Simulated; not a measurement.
# Interface layers in Ti/MgO/Ti, part 3 of 3

Aim: how does a layer inserted at one face change the conductance of Ti/MgO/Ti? Both electrodes are Ti hcp(0001); the barrier is MgO rock salt(111) (O and O faces). In the first transport cell, after relaxation, the nearest pair of electrode and barrier is Ti–O at 1.82 Å, along the normal, at the lower face and Ti–O at 1.81 Å, along the normal, at the upper one. Added layers are forced onto the same net, whatever their own spacing. All share a net of side 2.93 Å, which strains the lower electrode by +0.0 % and the barrier by -2.5 %, against typed lattice constants near PBE's. The first steps treat the bulk electrodes alone.

PBE DFT, plane waves, PAW files (the session's first sound run).

So far, transmission at the Fermi level (a spin, zone mean): step 4 (T(E) of the junction, inserted clean, atomic planes in the barrier 7) 8.8e-5; step 5 (conductance on a fine mesh, inserted clean, atomic planes in the barrier 7) 1.3e-4; step 7 (transmission over a wide range of energy, inserted 1 monolayer of Ag at the …) 5.3e-5; step 8 (conductance, inserted 1 monolayer of Ag at the left face, gap between the …) 6.6e-5. Also channels of the lower lead: step 4 0.593; step 5 0.667.

## Step 9: Relaxing the interfaces, 16 atoms, inserted 1 monolayer of Mg at the left face

This step: PBE DFT, plane waves, PAW files.

System of this step: Ti/1 monolayer of Mg/MgO/Ti. The cell holds 16 atoms: 8 Ti, 4 Mg and 4 O. Cell: a = 2.930 Å, b = 2.930 Å, c = 44.420 Å, α = 90.0°, β = 90.0°, γ = 120.0°. Vacuum lies along c.

input.yaml

```yaml
crystal:
  lattice:
    - [2.93, 0.0, 0.0]
    - [-1.465, 2.5374544331, 0.0]
    - [0.0, 0.0, 44.4200590449]
  atoms:
    - { symbol: Ti, position: [0.0, 0.0, 0.1800988151] }
    - { symbol: Ti, position: [0.33333333, 0.66666667, 0.2324400332] }
    - { symbol: Ti, position: [0.0, 0.0, 0.2847812514] }
    - { symbol: Ti, position: [0.33333333, 0.66666667, 0.3371224695] }
    - { symbol: Mg, position: [0.66666667, 0.33333333, 0.3945266125] }
    - { symbol: O, position: [0.66666667, 0.33333333, 0.4422527985] }
    - { symbol: Mg, position: [0.0, 0.0, 0.4703563317] }
    - { symbol: O, position: [0.33333333, 0.66666667, 0.4984598649] }
    - { symbol: Mg, position: [0.66666667, 0.33333333, 0.5265633981] }
    - { symbol: O, position: [0.0, 0.0, 0.5546669313] }
    - { symbol: Mg, position: [0.33333333, 0.66666667, 0.5827704645] }
    - { symbol: O, position: [0.66666667, 0.33333333, 0.6108739977] }
    - { symbol: Ti, position: [0.66666667, 0.33333333, 0.6628775305] }
    - { symbol: Ti, position: [0.33333333, 0.66666667, 0.7152187486] }
    - { symbol: Ti, position: [0.66666667, 0.33333333, 0.7675599668] }
    - { symbol: Ti, position: [0.33333333, 0.66666667, 0.8199011849] }
kpoints:
  mp_grid: { grid: [12, 12, 1] }
scf:
  occupations: { method: fermi_dirac, width: 0.1 }
  max_iter: 150
hamiltonian:
  xc: pbe
efield:
  axis: 3
  dipole_correction: true
relax:
  f_tol: 0.04
  max_steps: 60
output:
  forces: true
```

The run is started by

```sh
dft run input.yaml --threads 4 --pin off --max-ram 12288MiB --backend cpu --events-out ev --progress --plain --runs-dir out
```

Wall time 91 s (4 threads of Arm Neoverse V2, shared host); peak memory 1.2 GiB.

Relaxation path:

```csv
step,energy less that of the first step (eV),largest force component (eV/Å)
1,0.0000,3.7896
2,-1.2934,3.1956
3,-1.7788,3.2372
4,-2.1881,0.3649
5,-2.3234,0.2182
6,-2.3765,0.2972
7,-2.3878,0.0341
8,-2.3878,0.0337
```

The run keeps the 6 symmetry operations that it works with, so distortions that break them were not tested.

The atoms that moved most (Å):

```csv
atom,dx,dy,dz,length
Ti16,0.000,0.000,-0.668,0.668
Ti13,0.000,0.000,-0.600,0.600
Ti14,0.000,0.000,-0.594,0.594
Ti1,0.000,0.000,0.586,0.586
Ti15,0.000,0.000,-0.523,0.523
Ti3,0.000,0.000,0.517,0.517
Ti4,0.000,0.000,0.442,0.442
Ti2,0.000,0.000,0.439,0.439
```

The largest force component on a free atom ends at 0.034 eV/Å. At one or more of this run's solves the program warned of density in the dipole ramp over its bound, where dipole, forces and levels can be off.

## Step 10: T(E) of the junction, inserted 1 monolayer of Mg at the left face, gap between the electrodes 13.43 Å

This step: PBE DFT, plane waves, PAW files; ballistic transmission by layer matching between semi-infinite leads.

System of this step: Ti/1 monolayer of Mg/MgO/Ti. The cell holds 30 atoms: 22 Ti, 4 Mg and 4 O. Its edges and angles: a = 2.930 Å, b = 2.930 Å, c = 74.011 Å, α = 90.0°, β = 90.0°, γ = 120.0°. Regions: left electrode, 11 atoms (11 Ti); barrier, 8 atoms (4 Mg and 4 O); right electrode, 11 atoms (11 Ti). Vacuum lies along c.

input.yaml

```yaml
crystal:
  lattice:
    - [2.93, 0.0, 0.0]
    - [-1.465, 2.5374544331, 0.0]
    - [0.0, 0.0, 74.0113037962]
  atoms:
    - { symbol: Ti, position: [0.33333333, 0.66666667, 0.0945801471] }
    - { symbol: Ti, position: [0.0, 0.0, 0.1261084196] }
    - { symbol: Ti, position: [0.33333333, 0.66666667, 0.1576366921] }
    - { symbol: Ti, position: [0.0, 0.0, 0.1891649646] }
    - { symbol: Ti, position: [0.33333333, 0.66666667, 0.2206932371] }
    - { symbol: Ti, position: [0.0, 0.0, 0.2522215096] }
    - { symbol: Ti, position: [0.33333333, 0.66666667, 0.2837497821] }
    - { symbol: Ti, position: [0.0, 0.0, 0.3152780546] }
[... 18 atom lines left out ...]
    - { symbol: Ti, position: [0.33333333, 0.66666667, 0.8108350354] }
    - { symbol: Ti, position: [0.66666667, 0.33333333, 0.8423633079] }
    - { symbol: Ti, position: [0.33333333, 0.66666667, 0.8738915804] }
    - { symbol: Ti, position: [0.66666667, 0.33333333, 0.9054198529] }
kpoints:
  mp_grid: { grid: [12, 12, 1] }
scf:
  occupations: { method: fermi_dirac, width: 0.1 }
  max_iter: 150
hamiltonian:
  xc: pbe
output:
  transmission:
    kmesh: [18, 18]
    e_range: [-3, 3]
    de: 0.1
    leads: [[4, 6], [24, 26]]
  dos: { projected: true, e_range: [-6, 5], de: 0.05 }
  write_potential: true
  write_density: true
  volumetric_format: npy
```

Wall time 3.2 min (4 threads); peak memory 3.6 GiB.

One spin. The transmission, zone mean by energy, zero at the Fermi level:

```csv
energy (eV),"transmission, zone mean"
-3.00,0.0292
-2.80,0.0948
-2.70,0.163
-2.60,0.120
-2.40,0.0434
-2.20,0.0445
-2.10,0.0741
-2.00,0.0124
-1.80,0.00340
-1.60,0.00138
-1.30,5.0e-4
-1.10,1.2e-4
-0.90,7.1e-5
-0.70,1.2e-4
-0.50,5.5e-5
-0.30,1.0e-5
-0.10,9.8e-6
0.00,1.4e-5
0.10,2.2e-5
0.30,7.2e-5
0.50,9.5e-5
0.70,1.2e-4
0.90,3.1e-5
1.10,2.4e-5
1.30,2.8e-5
1.60,4.5e-5
1.80,9.5e-6
2.00,1.2e-5
2.20,1.8e-5
2.40,4.8e-5
2.60,4.0e-5
2.80,2.5e-5
3.00,3.3e-5
```

At the Fermi level the transmission is 1.4e-5, as a zone mean for one spin on this coarse mesh. In the worse lead the potential repeats within 53 meV, which the program flags as too much for a lead, so G carries that doubt.

## Step 11: Conductance on a fine mesh, inserted 1 monolayer of Mg at the left face, gap between the electrodes 13.43 Å

input.yaml, as its differences from that of step 10:

```diff
@@ -45,9 +45,5 @@
   transmission:
-    kmesh: [18, 18]
-    e_range: [-3, 3]
-    de: 0.1
+    kmesh: [36, 36]
+    e_range: [-0.26, 0.27]
+    de: 0.0375
     leads: [[4, 6], [24, 26]]
-  dos: { projected: true, e_range: [-6, 5], de: 0.05 }
-  write_potential: true
-  write_density: true
-  volumetric_format: npy
```

Wall time 4.2 min (4 threads); peak memory 3.1 GiB; 15 min of CPU time.

G = 1.6e10 S/m² (1/G = 61.1 Ω µm²), 0.13 times the clean junction. The largest error estimate is 57 %, from the leads' potential steps. In the worse lead the potential repeats within 53 meV, which the program flags as too much for a lead, so G carries that doubt.

## Step 12: The runs side by side

This step: Conductance with and without an inserted layer.

No new run: the results side by side.

Ladder, by row:

```csv
level,run,G (S/m²),resistance beyond half of each lead's own (Ω µm²),core seconds
clean,converged,1.25e11,8.029,797.6
1 monolayer of Ag at the left face,converged,1.72e11,5.816,1005
1 monolayer of Mg at the left face,converged,1.64e10,61.15,904.7
```

## Step 13: The same cell, other settings

This step: PBE DFT, plane waves, PAW files; ballistic transmission by layer matching between semi-infinite leads; changed: output.transmission.kpoints = null, output.transmission.kmesh = [1, 1].

System of this step: Ti/MgO/Ti. The cell holds 29 atoms: 22 Ti, 4 O and 3 Mg. Its edges and angles: a = 2.930 Å, b = 2.930 Å, c = 71.569 Å, α = 90.0°, β = 90.0°, γ = 120.0°. Regions: left electrode, 11 atoms (11 Ti); barrier, 7 atoms (4 O and 3 Mg); right electrode, 11 atoms (11 Ti). Vacuum lies along c.

This run repeats an earlier one, its twin (the spectrum run, 7 atomic planes between the electrodes, clean), with one setting changed (output.transmission.kmesh; files written aside). The setting was drawn as a possible misstep, on purpose. Where the input is shown as a difference, that is against the step before, not the twin.

input.yaml

```yaml
crystal:
  lattice:
    - [2.93, 0.0, 0.0]
    - [-1.465, 2.5374544331, 0.0]
    - [0.0, 0.0, 71.5692673854]
  atoms:
    - { symbol: Ti, position: [0.33333333, 0.66666667, 0.0978073446] }
    - { symbol: Ti, position: [0.0, 0.0, 0.1304114028] }
    - { symbol: Ti, position: [0.33333333, 0.66666667, 0.1630154609] }
    - { symbol: Ti, position: [0.0, 0.0, 0.195619519] }
    - { symbol: Ti, position: [0.33333333, 0.66666667, 0.2282235772] }
    - { symbol: Ti, position: [0.0, 0.0, 0.2608276353] }
    - { symbol: Ti, position: [0.33333333, 0.66666667, 0.2934316934] }
    - { symbol: Ti, position: [0.0, 0.0, 0.3260357516] }
[... 17 atom lines left out ...]
    - { symbol: Ti, position: [0.0, 0.0, 0.804380481] }
    - { symbol: Ti, position: [0.33333333, 0.66666667, 0.8369845391] }
    - { symbol: Ti, position: [0.0, 0.0, 0.8695885972] }
    - { symbol: Ti, position: [0.33333333, 0.66666667, 0.9021926554] }
kpoints:
  mp_grid: { grid: [12, 12, 1] }
scf:
  occupations: { method: fermi_dirac, width: 0.1 }
  max_iter: 150
hamiltonian:
  xc: pbe
output:
  transmission:
    kmesh: [1, 1]
    e_range: [-2, 3]
    de: 0.1
    leads: [[4, 6], [23, 25]]
  dos: { projected: true, e_range: [-6, 5], de: 0.05 }
  write_potential: true
  write_density: true
  volumetric_format: npy
```

Run time: 1.9 min. Hardware: 4 threads; peak memory 3.4 GiB; 7.5 min of CPU time.

Residual by cycle:

cycle, log10 residual and a bar from the least value:
```
        1        2.4 ##############################
        2        0.0 #######################
        3       -1.7 #################
        4       -2.8 ##############
        5       -3.8 ###########
        6       -4.7 ########
        7       -5.2 #######
        8       -6.2 ####
        9       -6.9 ##
       10       -7.4
```

The run finished. A setting was moved off its sound value on purpose, so it serves as a test and not as the result.

The fault put into the input: one point across the current (output.transmission.kmesh = [1, 1]).

The transmission at the Fermi level, both spins, is 5.0e-4 against 1.8e-4 in the twin: a factor of 2.8, at 0.65 times the CPU time.

Side by side:

```csv
quantity,this run,sound run,difference
"transmission at the Fermi level (a spin, zone mean)",2.487e-4,8.753e-5,1.6e-4
channels of the lower lead,2,0.59259,1.41
channels of the upper lead,2,0.59259,1.41
```

The two runs differ clearly in the channels of the lower lead: 2 against 0.593.

## Step 14: Outcome

```
conductance, clean                              : 1.2e11 S/m²
conductance, 1 monolayer of Ag at the left face : 1.7e11 S/m²
conductance, 1 monolayer of Mg at the left face : 1.6e10 S/m²
```

With 1 monolayer of Ag at the left face the conductance is 1.4 times that of the clean junction, a change inside the error estimates. With 1 monolayer of Mg at the left face the conductance is 0.13 times that of the clean junction. For band edges and narrow resonances between the energies solved the program's estimate reaches 40 %, so such features can't be ruled out. The program's largest other error estimate on these conductances is 57 %, from the leads' potential steps, in the run that gave 1.6e10 S/m². In 1 of these 3 runs a lead's potential steps by more than 25 meV, which the program flags as too much. No spin-orbit coupling, phonons, disorder or image charges enter; the interfaces are ordered, one cell wide and lattice-matched by strain. Semilocal gaps are too small, which can bring a band edge of the barrier nearer to the Fermi level than it is.

[Logs are printed without paths, hosts, clocks, repeated set-up lines and the standing remarks that a program may print on its own settings, such as how far it seeks lower states.]

[Hosts, paths, dates, database ids (printed as entryN), source tags and the programs' standing remarks are cut or masked in the printed files.]
